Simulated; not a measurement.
Planning a run of the program on HfSeS (2H monolayer (Janus)). The input:

```yaml
crystal:
  lattice:
    - [3.6118095784, 0.0, 0.0]
    - [-1.8059047892, 3.1279188485, 0.0]
    - [0.0, 0.0, 29.7]
  atoms:
    - { symbol: Hf, position: [0.3333333333, 0.6666666667, 0.5039189621] }
    - { symbol: S, position: [0.6666666667, 0.3333333333, 0.5545646135] }
    - { symbol: Se, position: [0.6666666667, 0.3333333333, 0.4454353865] }
  periodic: [true, true, false]
kpoints:
  mp_grid: { grid: [6, 6, 1] }
  band_path:
    path:
      - [0.0, 0.0, 0.0]
      - [0.5, 0.0, 0.0]
      - [0.3333333333, 0.3333333333, 0.0]
      - [0.1, 0.1, 0.0]
      - [0.4, 0.0, 0.0]
    npoints: 1
hamiltonian:
  xc: pbe0
scf:
  occupations: { method: fixed }
  n_extra_bands: 5
output:
  eigenvalues: true
  write_density: true
  write_potential: true
  elf: true
  volumetric_format: npy
```

```sh
dft run input.yaml --threads 8 --pin off --max-ram 13824MiB --backend cpu --events-out ev --progress --plain --runs-dir out
```

Question: Estimate wall time and host memory on 8 threads of Arm Neoverse V1, shared host.

It took 56 s; on shared hardware allow 28 s to 1.9 min. Peak host memory was 5.0 GiB. The sizes that set the cost: 6435 plane waves a state, 7 irreducible k points and 18 SCF cycles.

Exact exchange couples every pair of k points and filled bands, so it costs far more than a semilocal run.

[Paths, hosts, dates, memory and timing lines, banners, echoed tables and standing remarks are left out of the program output.]

[Logs are printed without paths, hosts, clocks, repeated set-up lines and the standing remarks that a program may print on its own settings, such as how far it seeks lower states.]

[Runs of the session that timed out or met a known fault of the program may be left out.]

[Cells called generated may have been cut or substituted from an entry of the Crystallography Open Database or the Materials Project.]

[Hosts, paths, dates, database ids (printed as entryN), source tags and the programs' standing remarks are cut or masked in the printed files.]
